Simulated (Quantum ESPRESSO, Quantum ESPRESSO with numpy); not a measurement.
# Strain and the band edges of KCuBr2 (invented, CuAu-ordered zincblende type), part 3 of 3

Aim: how do the band edges of KCuBr2 (invented, CuAu-ordered zincblende type) move and split under small strains? The cell was relaxed beforehand at this level; its volume lies 12.5 % under that of the starting entry.

Quantum ESPRESSO 7.5; DFT PBEsol, scalar-relativistic, plane waves, GBRV ultrasoft pseudopotentials.

So far. Step 2 (Ground state): At this level the gap is 1.26 eV on the k-mesh of the self-consistent run, which can miss the band edges. Step 3 (Effective masses): The refined gap is 1.214 eV, 41 meV under the value on the ground-state mesh, which misses an extremum.

## 15. Strained cell: along z, -1 %

bands.in reads:

```
 &control
  verbosity = 'high'
    calculation='bands',
    prefix='x',
    outdir='./tmp',
    pseudo_dir='./pseudo',
 /
 &system
  nbnd = 28
    ibrav=0,
    nat=4,
    ntyp=3,
    ecutwfc=45.0,
    ecutrho=270.0,
    occupations='fixed',
 /
 &electrons
  diago_full_acc = .true.
  diago_thr_init = 1.0d-9
    conv_thr=1.0d-10,
    mixing_beta=0.7,
    electron_maxstep=100,
 /
 ATOMIC_SPECIES
 K      39.0983  K.upf
 Cu     63.5460  Cu.upf
 Br     79.9040  Br.upf
CELL_PARAMETERS angstrom
     4.331006097    0.000000000    0.000000000
     0.000000000    4.331006097    0.000000000
     0.000000000    0.000000000    6.690137488
ATOMIC_POSITIONS crystal
 K      0.000000000   0.000000000   0.000000000
 Cu     0.500000000   0.500000000   0.500000000
 Br     0.000000000   0.500000000   0.326340685
 Br     0.500000000   0.000000000   0.673659315
K_POINTS crystal
 3
   0.000000000  0.000000000  0.000000000 1
  -0.082134001 -0.082134001  0.000000000 1
  -0.082134001  0.082134001  0.000000000 1
```

On the command line:

```
OMP_NUM_THREADS=1 mpirun -n 4 pw.x -nk 4 -in bands.in > bands.out
```

The program printed:

```text
[banner, memory and clock lines left out]
Program PWSCF v.7.5

     Atomic positions and unit cell read from directory:
     ./tmp/x.save/

     Message from routine setup:
     using ibrav=0 with symmetry is DISCOURAGED, use correct ibrav instead

     Message from routine divide_et_impera:
     suboptimal parallelization: some nodes have no k-points

     G-vector sticks info

     bravais-lattice index     =            0
     lattice parameter (alat)  =       8.1844  a.u.
     unit-cell volume          =     846.8553 (a.u.)^3
     number of atoms/cell      =            4
[...]
-9.7004  -9.4308  -0.2876   0.0946   0.0946   0.6337   1.3182   1.3182
     2.8657   3.0283   3.8544   3.8544   3.8905   5.1748   7.0689   8.5541
     9.0831  10.7383  11.4202  11.4202

          k =-0.0821-0.0821 0.0000 (  4327 PWs)   bands (ev):

[...]
9.0843  10.6327  11.0978  11.3803

          k =-0.0821 0.0821 0.0000 (  4327 PWs)   bands (ev):

[...]
-9.6991  -9.4398  -0.3476   0.0746   0.0872   0.6387   1.2018   1.3461
     2.8991   3.0163   3.6924   3.7530   3.9453   5.4945   7.2789   8.7277
     9.0843  10.6327  11.0978  11.3803

     XML data file, pseudopotentials, collected wavefunctions
```

Elapsed: 4.3 s, on 4 MPI ranks of Arm Neoverse V2, shared host; peak memory 0.15 GiB.

From the highest filled level of the list; bands 1 to 21 are filled. Levels at the listed points:

```
     k1       k2  k3  band 19 (eV)  band 20 (eV)  band 21 (eV)  band 22 (eV)  band 23 (eV)  band 24 (eV)
      0        0   0       -0.0908       -0.0908       -0.0547          1.23         3.124         4.609
-0.0821  -0.0821   0       -0.2529       -0.1923             0         1.549         3.334         4.782
-0.0821   0.0821   0       -0.2529       -0.1923             0         1.549         3.334         4.782
```

## 16. Deformation potentials

Levels of different cells share no zero. Differences between bands need none; single edges are taken against the potential at the nuclei and a deep semicore band.

This step: DFT PBEsol, scalar-relativistic, plane waves, GBRV ultrasoft pseudopotentials (Quantum ESPRESSO with numpy post-processing).

Numbers from this step:

```yaml
modulus_for_uniform_scaling_voigt: 25 GPa
conduction_volume_potential: -3.146 eV, from the deepest semicore band
valence_volume_potential: -1.574 eV, from the deepest semicore band
longitudinal_constants: 34.8, 34.8, 35.5 GPa, along x, y and z of the run's Cartesian frame, ions relaxed
effective_acoustic_potentials: 3.45, 1.74 eV, electrons and holes, as the scattering model takes them: the volume part, with a shear part where a uniaxial potential or b and d were obtained; below cubic symmetry the r.m.s. over the strain directions that were run, each counted once
bulk_modulus: 23.9 GPa
volume_deformation_potential_of_the_gap: -1.572 eV, dE_gap/dlnV
pressure_coefficient_of_the_gap: 57.7 meV/GPa
```

Central differences at +-0.01; hydro per unit volume strain; mean over a degenerate set; potential at the nuclei: smooth potential under a Gaussian of 0.2 Å, mean over atoms; neither reference gives absolute potentials. Deformation, by row:

```
strain        band     point  kx (Å⁻¹)  ky (Å⁻¹)  kz (Å⁻¹)  dE/d(strain), from the electrostatic potential at the nuclei (eV)  the same from the deepest semicore band (eV)  lowest branch less the mean (eV)  highest branch less the mean (eV)
 hydro  conduction         Γ         0         0         0                                                             -1.581                                        -3.146                                 -                                  -
 hydro     valence  Γ-M 0.16    -0.119    -0.119         0                                                              -0.01                                        -1.574                                 -                                  -
    xx  conduction         Γ         0         0         0                                                             -1.684                                        -2.599                                 -                                  -
    xx     valence  Γ-M 0.16    -0.119    -0.119         0                                                             -0.252                                        -1.166                                 -                                  -
    zz  conduction         Γ         0         0         0                                                             -1.293                                        -4.121                                 -                                  -
    zz     valence  Γ-M 0.16    -0.119    -0.119         0                                                               0.66                                        -2.169                                 -                                  -
```

One per cent more volume, by uniform scaling, moves the gap of 1.21 eV by -16 meV.

## 17. Summary of results

```
modulus for uniform scaling (Voigt)     : 25 GPa
conduction volume potential             : -3.146 eV, from the deepest semicore band
valence volume potential                : -1.574 eV, from the deepest semicore band
longitudinal constants                  : 34.8, 34.8, 35.5 GPa, along x, y and z of the run's Cartesian frame, ions relaxed
effective acoustic potentials           : 3.45, 1.74 eV, electrons and holes, as the scattering model takes them: the volume part, with a shear part where a uniaxial potential or b and d were obtained; below cubic symmetry the r.m.s. over the strain directions that were run, each counted once
bulk modulus                            : 23.9 GPa
volume deformation potential of the gap : -1.572 eV, dE_gap/dlnV
pressure coefficient of the gap         : 57.7 meV/GPa
```

What this shows: The gap changes by -1.57 eV per unit of uniform volume strain, and by 58 meV per GPa of hydrostatic pressure. Uniform shrinking of the cell opens the gap. Pressure strains the axes unevenly, so the pressure coefficient follows from the strain along each axis and is not the volume potential over the bulk modulus. Differences between bands need no reference. Shifts of a single edge depend on the reference, and neither one used here is absolute. Spin–orbit coupling is left out, which can shift and split bands of the heavier elements. The structure was built on a prototype and is not known to exist; its stability against other structures was not tested. Below cubic symmetry pressure strains the axes unequally, so the pressure coefficient is built from the potentials along the axes and differs from −a/B.

[Launcher and loader lines and one remark on files are left out of these logs.]

[Logs are printed without paths, hosts, clocks, repeated set-up lines and the standing remarks that a program may print on its own settings, such as how far it seeks lower states.]

[Hosts, paths, dates, database ids (printed as entryN), source tags and the programs' standing remarks are cut or masked in the printed files.]
